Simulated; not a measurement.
# Converging the field response of a Li2Se (111) film, part 2 of 3

Which settings does the induced dipole of a Li2Se (111) film need, and which can be cut?

Plane-wave DFT, PBE, built-in PAW (the session's first sound run).

So far, equivalent conductor thickness p/(ε₀AE) (Å): step 2 (single point, setting first choice) 8.91; step 6 (single point, box 26.7 Å (run 3)) 10.4; step 7 (run, box 26.7 Å (run 2)) 9.12; step 8 (single point, box 26.7 Å (run 4)) 8.93; step 9 (run, box 26.7 Å (run 3)) 8.91.

### 10. Run, box 18.7 Å

The cell differs from the one that the last finished run ended in (c 26.660 → 18.660 Å).

input.yaml reads:

```yaml
crystal:
  lattice:
    - [4.24264069, 0.0, 0.0]
    - [-2.12132034, 3.67423461, 0.0]
    - [0.0, 0.0, 18.6602540378]
  atoms:
    - { symbol: Li, position: [0.66666667, 0.33333333, 0.2679491924] }
    - { symbol: Se, position: [0.33333333, 0.66666667, 0.3143593539] }
    - { symbol: Li, position: [0.0, 0.0, 0.3607695155] }
    - { symbol: Li, position: [0.33333333, 0.66666667, 0.4535898385] }
    - { symbol: Se, position: [0.0, 0.0, 0.5] }
    - { symbol: Li, position: [0.66666667, 0.33333333, 0.5464101615] }
    - { symbol: Li, position: [0.0, 0.0, 0.6392304845] }
    - { symbol: Se, position: [0.66666667, 0.33333333, 0.6856406461] }
    - { symbol: Li, position: [0.33333333, 0.66666667, 0.7320508076] }
kpoints:
  mp_grid: { grid: [6, 6, 1] }
hamiltonian:
  xc: pbe
scf:
  occupations: { method: fixed }
  convergence: { dr2_threshold: 1.0e-10 }
efield:
  axis: 3
  dipole_correction: true
  ramp_position: 0.97
  ramp_width: 0.06
  amplitude: 0.1
output:
  write_potential: true
  write_density: true
  volumetric_format: npy
```

Started as:

```bash
$ dft run input.yaml --threads 2 --pin off --max-ram 3072MiB --backend cpu --events-out ev --progress --plain --runs-dir out
```

Numbers of over 12 decimals in the logs are rounded to 6 here.

The program printed:

```text
[...]
Crystal: 9 atoms, lattice volume = 290.885 Å³
Basis set: ecut = 420 eV, 5661 PW (Γ)
Bands: 42, of which v1, the nominal top of the filled ones, is band 33 counted from 1 (32 counted from 0)
Symmetry: 6 space group operations
k-points: 7 of 36 (time reversal used)
[...]
k-point 0: bands = [... 29 lower, -0.0379, -0.0379, 0.1764, 0.1764, 2.7676, 3.3602, 4.1184, 4.8546, ... 5 higher]
  k-point 1: bands = [... 29 lower, -0.4986, -0.2605, -0.1899, 0.0177, 3.1102, 3.5990, 4.6329, 5.0831, ... 5 higher]
  k-point 2: bands = [... 29 lower, -0.8372, -0.6357, -0.3002, -0.2909, 3.7039, 4.0692, 4.3646, 4.9363, ... 5 higher]
  k-point 6: bands = [... 29 lower, -1.4288, -0.8753, -0.7390, -0.6059, 4.7279, 4.8930, 5.2030, 5.7948, ... 5 higher]
[key lines of the parts left out:]
SCF converged after 12 iterations
Free energy (F): -17646.166219 eV
Fermi energy:    0.176446 eV
Dipole field:    D = 0.047697 V/Å  (p = 0.076674 e·Å, saw-weighted, corrected)
```

Elapsed: 6.1 s, on 2 threads of Arm Neoverse V1, shared host; peak memory 0.46 GiB.

The dipole corresponds to a conductor 8.900 Å thick, -0.15 % from the first choice, at 0.70 times its CPU time.

### 11. Run, box 22.7 Å

The cell differs from the one that the last finished run ended in (c 18.660 → 22.660 Å).

input.yaml, the sections that differ from step 10:

```yaml
crystal:
  lattice:
    - [4.24264069, 0.0, 0.0]
    - [-2.12132034, 3.67423461, 0.0]
    - [0.0, 0.0, 22.6602540378]
  atoms:
    - { symbol: Li, position: [0.66666667, 0.33333333, 0.3089109234] }
    - { symbol: Se, position: [0.33333333, 0.66666667, 0.3471287387] }
    - { symbol: Li, position: [0.0, 0.0, 0.3853465541] }
    - { symbol: Li, position: [0.33333333, 0.66666667, 0.4617821847] }
    - { symbol: Se, position: [0.0, 0.0, 0.5] }
    - { symbol: Li, position: [0.66666667, 0.33333333, 0.5382178153] }
    - { symbol: Li, position: [0.0, 0.0, 0.6146534459] }
    - { symbol: Se, position: [0.66666667, 0.33333333, 0.6528712613] }
    - { symbol: Li, position: [0.33333333, 0.66666667, 0.6910890766] }
# kpoints, hamiltonian, scf, efield, output: as in step 10
```

The program printed:

```text
[...]
Crystal: 9 atoms, lattice volume = 353.238 Å³
Basis set: ecut = 420 eV, 6897 PW (Γ)
Bands: 42, of which v1, the nominal top of the filled ones, is band 33 counted from 1 (32 counted from 0)
Symmetry: 6 space group operations
k-points: 7 of 36 (time reversal used)
[...]
k-point 0: bands = [... 29 lower, -0.7657, -0.7657, -0.5514, -0.5514, 2.0659, 2.5435, 3.2925, 3.9336, ... 5 higher]
  k-point 1: bands = [... 29 lower, -1.2264, -0.9883, -0.9179, -0.7102, 2.3936, 2.8223, 3.7161, 4.1971, ... 5 higher]
  k-point 2: bands = [... 29 lower, -1.5649, -1.3635, -1.0281, -1.0188, 2.9788, 3.3107, 3.6681, 4.1901, ... 5 higher]
  k-point 6: bands = [... 29 lower, -2.1566, -1.6032, -1.4667, -1.3337, 4.0012, 4.1682, 4.4804, 5.0479, ... 5 higher]
[key lines of the parts left out:]
SCF converged after 13 iterations
Free energy (F): -17646.166363 eV
Fermi energy:    -0.551410 eV
Dipole field:    D = 0.039336 V/Å  (p = 0.076789 e·Å, saw-weighted, corrected)
```

Run time: 7.4 s. Hardware: 2 threads; peak memory 0.51 GiB; 14 s of CPU time.

The dipole corresponds to a conductor 8.914 Å thick, -0.00 % from the first choice, at 0.85 times its CPU time.

### 12. Single point, box 34.7 Å

The cell differs from the one that the last finished run ended in (c 22.660 → 34.660 Å).

input.yaml, the sections that differ from step 11:

```yaml
crystal:
  lattice:
    - [4.24264069, 0.0, 0.0]
    - [-2.12132034, 3.67423461, 0.0]
    - [0.0, 0.0, 34.6602540378]
  atoms:
    - { symbol: Li, position: [0.66666667, 0.33333333, 0.3750693802] }
    - { symbol: Se, position: [0.33333333, 0.66666667, 0.4000555042] }
    - { symbol: Li, position: [0.0, 0.0, 0.4250416281] }
    - { symbol: Li, position: [0.33333333, 0.66666667, 0.475013876] }
    - { symbol: Se, position: [0.0, 0.0, 0.5] }
    - { symbol: Li, position: [0.66666667, 0.33333333, 0.524986124] }
    - { symbol: Li, position: [0.0, 0.0, 0.5749583719] }
    - { symbol: Se, position: [0.66666667, 0.33333333, 0.5999444958] }
    - { symbol: Li, position: [0.33333333, 0.66666667, 0.6249306198] }
# kpoints, hamiltonian, scf, efield, output: as in step 11
```

The program printed:

```text
[...]
Crystal: 9 atoms, lattice volume = 540.300 Å³
Basis set: ecut = 420 eV, 10489 PW (Γ)
Bands: 42, of which v1, the nominal top of the filled ones, is band 33 counted from 1 (32 counted from 0)
Symmetry: 6 space group operations
k-points: 7 of 36 (time reversal used)
[...]
k-point 0: bands = [... 29 lower, -1.9406, -1.9406, -1.7263, -1.7263, 0.8882, 1.3491, 1.7883, 2.3255, ... 5 higher]
  k-point 1: bands = [... 29 lower, -2.4013, -2.1632, -2.0927, -1.8850, 1.2122, 1.6421, 2.1015, 2.7488, ... 5 higher]
  k-point 2: bands = [... 29 lower, -2.7398, -2.5384, -2.2029, -2.1936, 1.8022, 2.1311, 2.4974, 2.9591, ... 5 higher]
  k-point 6: bands = [... 29 lower, -3.3315, -2.7780, -2.6416, -2.5087, 2.8263, 2.9933, 3.3057, 3.8717, ... 5 higher]
[key lines of the parts left out:]
SCF converged after 12 iterations
Free energy (F): -17646.166201 eV
Fermi energy:    -1.726251 eV
Dipole field:    D = 0.025719 V/Å  (p = 0.076793 e·Å, saw-weighted, corrected)
```

Elapsed: 11 s, on 2 threads; peak memory 0.67 GiB; 22 s of CPU time.

The dipole corresponds to a conductor 8.914 Å thick, +0.00 % from the first choice, at 1.3 times its CPU time.

### 13. Run, box 26.7 Å (run 4)

input.yaml, the sections that differ from step 12:

```yaml
crystal:
  lattice:
    - [4.24264069, 0.0, 0.0]
    - [-2.12132034, 3.67423461, 0.0]
    - [0.0, 0.0, 26.6602540378]
  atoms:
    - { symbol: Li, position: [0.66666667, 0.33333333, 0.3375811794] }
    - { symbol: Se, position: [0.33333333, 0.66666667, 0.3700649435] }
    - { symbol: Li, position: [0.0, 0.0, 0.4025487076] }
    - { symbol: Li, position: [0.33333333, 0.66666667, 0.4675162359] }
    - { symbol: Se, position: [0.0, 0.0, 0.5] }
    - { symbol: Li, position: [0.66666667, 0.33333333, 0.5324837641] }
    - { symbol: Li, position: [0.0, 0.0, 0.5974512924] }
    - { symbol: Se, position: [0.66666667, 0.33333333, 0.6299350565] }
    - { symbol: Li, position: [0.33333333, 0.66666667, 0.6624188206] }
efield:
  axis: 3
  dipole_correction: true
  ramp_position: 0.97
  ramp_width: 0.06
  amplitude: 0.005
# kpoints, hamiltonian, scf, output: as in step 12
```

The program printed:

```text
[...]
Crystal: 9 atoms, lattice volume = 415.592 Å³
Basis set: ecut = 420 eV, 8087 PW (Γ)
Bands: 42, of which v1, the nominal top of the filled ones, is band 33 counted from 1 (32 counted from 0)
Symmetry: 6 space group operations
k-points: 7 of 36 (time reversal used)
[...]
k-point 0: bands = [... 29 lower, -1.2769, -1.2769, -1.0723, -1.0723, 1.6672, 1.9371, 2.8370, 3.2650, ... 5 higher]
  k-point 1: bands = [... 29 lower, -1.7216, -1.4991, -1.4301, -1.2278, 2.0478, 2.1622, 3.2336, 3.5959, ... 5 higher]
  k-point 2: bands = [... 29 lower, -2.0705, -1.8742, -1.5416, -1.5344, 2.5531, 2.7558, 3.1533, 3.6800, ... 5 higher]
  k-point 6: bands = [... 29 lower, -2.6932, -2.1118, -1.9126, -1.9059, 3.5777, 3.5860, 3.9941, 4.5266, ... 5 higher]
[key lines of the parts left out:]
SCF converged after 12 iterations
Free energy (F): -17646.162676 eV
Fermi energy:    -1.072255 eV
Dipole field:    D = 0.001671 V/Å  (p = 0.003839 e·Å, saw-weighted, corrected)
```

Elapsed: 8.4 s, on 2 threads; peak memory 0.56 GiB; 16 s of CPU time.

The dipole corresponds to a conductor 8.912 Å thick, -0.02 % from the first choice, at 0.97 times its CPU time.

### 14. Single point, box 26.7 Å (run 5)

input.yaml: that of step 13 with these lines changed.

```diff
@@ -27,3 +27,3 @@
   ramp_width: 0.06
-  amplitude: 0.005
+  amplitude: 0.03
 output:
```

The program printed:

```text
[...]
Crystal: 9 atoms, lattice volume = 415.592 Å³
Basis set: ecut = 420 eV, 8087 PW (Γ)
Bands: 42, of which v1, the nominal top of the filled ones, is band 33 counted from 1 (32 counted from 0)
Symmetry: 6 space group operations
k-points: 7 of 36 (time reversal used)
[...]
k-point 0: bands = [... 29 lower, -1.2767, -1.2767, -1.0712, -1.0712, 1.6548, 1.9470, 2.8153, 3.2453, ... 5 higher]
  k-point 1: bands = [... 29 lower, -1.7228, -1.4990, -1.4298, -1.2271, 2.0204, 2.1877, 3.2029, 3.5964, ... 5 higher]
  k-point 2: bands = [... 29 lower, -2.0708, -1.8741, -1.5412, -1.5339, 2.5439, 2.7612, 3.1541, 3.6793, ... 5 higher]
  k-point 6: bands = [... 29 lower, -2.6860, -2.1118, -1.9293, -1.8893, 3.5562, 3.6064, 3.9921, 4.5276, ... 5 higher]
[key lines of the parts left out:]
SCF converged after 12 iterations
Free energy (F): -17646.163012 eV
Fermi energy:    -1.071194 eV
Dipole field:    D = 0.010029 V/Å  (p = 0.023033 e·Å, saw-weighted, corrected)
```

It took 8.4 s on 2 threads; peak memory 0.56 GiB; 16 s of CPU time.

The dipole corresponds to a conductor 8.912 Å thick, -0.02 % from the first choice, at 0.96 times its CPU time.

### 15. Run, box 26.7 Å (run 5)

input.yaml: that of step 14 with these lines changed.

```diff
@@ -27,3 +27,3 @@
   ramp_width: 0.06
-  amplitude: 0.03
+  amplitude: 0.3
 output:
```

The program printed:

```text
[...]
Crystal: 9 atoms, lattice volume = 415.592 Å³
Basis set: ecut = 420 eV, 8087 PW (Γ)
Bands: 42, of which v1, the nominal top of the filled ones, is band 33 counted from 1 (32 counted from 0)
Symmetry: 6 space group operations
k-points: 7 of 36 (time reversal used)
[...]
k-point 0: bands = [... 29 lower, -1.2748, -1.2748, -0.9844, -0.9844, 1.0378, 1.7482, 2.3094, 2.9527, ... 5 higher]
  k-point 1: bands = [... 29 lower, -1.7045, -1.4957, -1.4031, -1.1592, 1.3311, 2.0732, 2.6511, 3.3661, ... 5 higher]
  k-point 2: bands = [... 29 lower, -2.1004, -1.8691, -1.5038, -1.4797, 2.0698, 2.7362, 2.9854, 3.3070, ... 5 higher]
  k-point 6: bands = [... 29 lower, -2.6119, -2.1135, -2.1054, -1.7139, 3.2766, 3.7697, 3.8146, 4.4763, ... 5 higher]
[key lines of the parts left out:]
SCF converged after 13 iterations
Free energy (F): -17646.197251 eV
Fermi energy:    -0.984392 eV
Dipole field:    D = 0.100498 V/Å  (p = 0.230814 e·Å, saw-weighted, corrected)
```

It took 8.9 s on 2 threads; peak memory 0.56 GiB; 17 s of CPU time.

The dipole corresponds to a conductor 8.931 Å thick, +0.19 % from the first choice, at 1.0 times its CPU time.

### 16. Run, box 26.7 Å (run 6)

input.yaml: that of step 15 with these lines changed.

```diff
@@ -21,3 +21,3 @@
   occupations: { method: fixed }
-  convergence: { dr2_threshold: 1.0e-10 }
+  convergence: { dr2_threshold: 0.0001 }
 efield:
@@ -27,3 +27,3 @@
   ramp_width: 0.06
-  amplitude: 0.3
+  amplitude: 0.1
 output:
```

The program printed:

```text
[...]
Crystal: 9 atoms, lattice volume = 415.592 Å³
Basis set: ecut = 420 eV, 8087 PW (Γ)
Bands: 42, of which v1, the nominal top of the filled ones, is band 33 counted from 1 (32 counted from 0)
Symmetry: 6 space group operations
k-points: 7 of 36 (time reversal used)
[...]
k-point 0: bands = [... 29 lower, -1.2759, -1.2759, -1.0617, -1.0617, 1.5545, 2.0193, 2.6277, 3.1786, ... 5 higher]
  k-point 1: bands = [... 29 lower, -1.7368, -1.4985, -1.4279, -1.2204, 1.8793, 2.3090, 2.9717, 3.5789, ... 5 higher]
  k-point 2: bands = [... 29 lower, -2.0749, -1.8737, -1.5381, -1.5291, 2.4676, 2.7969, 3.1621, 3.6648, ... 5 higher]
  k-point 6: bands = [... 29 lower, -2.6668, -2.1134, -1.9768, -1.8436, 3.4911, 3.6580, 3.9706, 4.5368, ... 5 higher]
[key lines of the parts left out:]
SCF converged after 8 iterations
Free energy (F): -17646.166505 eV
Fermi energy:    -1.061688 eV
Dipole field:    D = 0.033463 V/Å  (p = 0.076854 e·Å, saw-weighted, corrected)
```

Wall time 8.3 s (2 threads); peak memory 0.56 GiB; 16 s of CPU time.

The dipole corresponds to a conductor 8.921 Å thick, +0.08 % from the first choice, at 0.96 times its CPU time.

### 17. Single point, box 26.7 Å (run 6)

input.yaml: that of step 16 with these lines changed.

```diff
@@ -21,3 +21,3 @@
   occupations: { method: fixed }
-  convergence: { dr2_threshold: 0.0001 }
+  convergence: { dr2_threshold: 1.0e-06 }
 efield:
```

The program printed:

```text
[...]
Crystal: 9 atoms, lattice volume = 415.592 Å³
Basis set: ecut = 420 eV, 8087 PW (Γ)
Bands: 42, of which v1, the nominal top of the filled ones, is band 33 counted from 1 (32 counted from 0)
Symmetry: 6 space group operations
k-points: 7 of 36 (time reversal used)
[...]
k-point 0: bands = [... 29 lower, -1.2750, -1.2750, -1.0606, -1.0606, 1.5547, 2.0193, 2.6296, 3.1805, ... 5 higher]
  k-point 1: bands = [... 29 lower, -1.7356, -1.4976, -1.4270, -1.2193, 1.8793, 2.3089, 2.9738, 3.5807, ... 5 higher]
  k-point 2: bands = [... 29 lower, -2.0741, -1.8728, -1.5372, -1.5280, 2.4681, 2.7973, 3.1629, 3.6657, ... 5 higher]
  k-point 6: bands = [... 29 lower, -2.6658, -2.1121, -1.9759, -1.8429, 3.4920, 3.6589, 3.9715, 4.5373, ... 5 higher]
[key lines of the parts left out:]
SCF converged after 9 iterations
Free energy (F): -17646.166506 eV
Fermi energy:    -1.060607 eV
Dipole field:    D = 0.033431 V/Å  (p = 0.076782 e·Å, saw-weighted, corrected)
```

The job ended after 7.9 s (2 threads; peak memory 0.56 GiB).

The dipole corresponds to a conductor 8.913 Å thick, -0.01 % from the first choice, at 0.91 times its CPU time.

### 18. Single point, box 26.7 Å (run 7)

input.yaml: that of step 17 with these lines changed.

```diff
@@ -21,3 +21,3 @@
   occupations: { method: fixed }
-  convergence: { dr2_threshold: 1.0e-06 }
+  convergence: { dr2_threshold: 1.0e-08 }
 efield:
```

The program printed:

```text
[...]
Crystal: 9 atoms, lattice volume = 415.592 Å³
Basis set: ecut = 420 eV, 8087 PW (Γ)
Bands: 42, of which v1, the nominal top of the filled ones, is band 33 counted from 1 (32 counted from 0)
Symmetry: 6 space group operations
k-points: 7 of 36 (time reversal used)
[...]
k-point 0: bands = [... 29 lower, -1.2748, -1.2748, -1.0605, -1.0605, 1.5547, 2.0194, 2.6301, 3.1810, ... 5 higher]
  k-point 1: bands = [... 29 lower, -1.7355, -1.4975, -1.4269, -1.2192, 1.8793, 2.3090, 2.9744, 3.5811, ... 5 higher]
  k-point 2: bands = [... 29 lower, -2.0741, -1.8727, -1.5371, -1.5278, 2.4682, 2.7975, 3.1630, 3.6659, ... 5 higher]
  k-point 6: bands = [... 29 lower, -2.6657, -2.1120, -1.9759, -1.8429, 3.4921, 3.6591, 3.9716, 4.5374, ... 5 higher]
[key lines of the parts left out:]
SCF converged after 11 iterations
Free energy (F): -17646.166506 eV
Fermi energy:    -1.060480 eV
Dipole field:    D = 0.033435 V/Å  (p = 0.076790 e·Å, saw-weighted, corrected)
```

Wall time 8.2 s (2 threads); peak memory 0.57 GiB; 16 s of CPU time.

The dipole corresponds to a conductor 8.914 Å thick, -0.00 % from the first choice, at 0.94 times its CPU time.

### 19. Run, box 26.7 Å (run 7)

This step: plane-wave DFT, LDA, built-in PAW.

input.yaml: that of step 18 with these lines changed.

```diff
@@ -18,6 +18,6 @@
 hamiltonian:
-  xc: pbe
+  xc: lda
 scf:
   occupations: { method: fixed }
-  convergence: { dr2_threshold: 1.0e-08 }
+  convergence: { dr2_threshold: 1.0e-10 }
 efield:
```

The program printed:

```text
[...]
Crystal: 9 atoms, lattice volume = 415.592 Å³
Basis set: ecut = 420 eV, 8087 PW (Γ)
Bands: 42, of which v1, the nominal top of the filled ones, is band 33 counted from 1 (32 counted from 0)
Symmetry: 6 space group operations
k-points: 7 of 36 (time reversal used)
[...]
k-point 0: bands = [... 29 lower, -1.4941, -1.4941, -1.2738, -1.2738, 1.3267, 1.7947, 2.5393, 2.9473, ... 5 higher]
  k-point 1: bands = [... 29 lower, -1.9624, -1.7224, -1.6460, -1.4360, 1.6790, 2.0791, 2.9112, 3.2727, ... 5 higher]
  k-point 2: bands = [... 29 lower, -2.3005, -2.1049, -1.7553, -1.7508, 2.1800, 2.5124, 2.8848, 3.3651, ... 5 higher]
  k-point 6: bands = [... 29 lower, -2.8923, -2.3453, -2.2011, -2.0693, 3.1877, 3.3473, 3.6342, 4.2265, ... 5 higher]
[key lines of the parts left out:]
SCF converged after 12 iterations
Free energy (F): -17370.444266 eV
Fermi energy:    -1.273819 eV
Dipole field:    D = 0.033539 V/Å  (p = 0.077030 e·Å, saw-weighted, corrected)
```

The job ended after 8.2 s (2 threads; peak memory 0.55 GiB; 16 s of CPU time).

The dipole corresponds to a conductor 8.942 Å thick, +0.31 % from the first choice, at 0.95 times its CPU time.

(Continued in part 3 of 3.)

[Logs are printed without paths, hosts, clocks, repeated set-up lines and the standing remarks that a program may print on its own settings, such as how far it seeks lower states.]

[Hosts, paths, dates, database ids (printed as entryN), source tags and the programs' standing remarks are cut or masked in the printed files.]

[Maps of the electrostatic potential energy from the program leave out the sawtooth potential of an applied field or a dipole correction, so their vacuum need not be flat; planar profiles and work functions include it.]
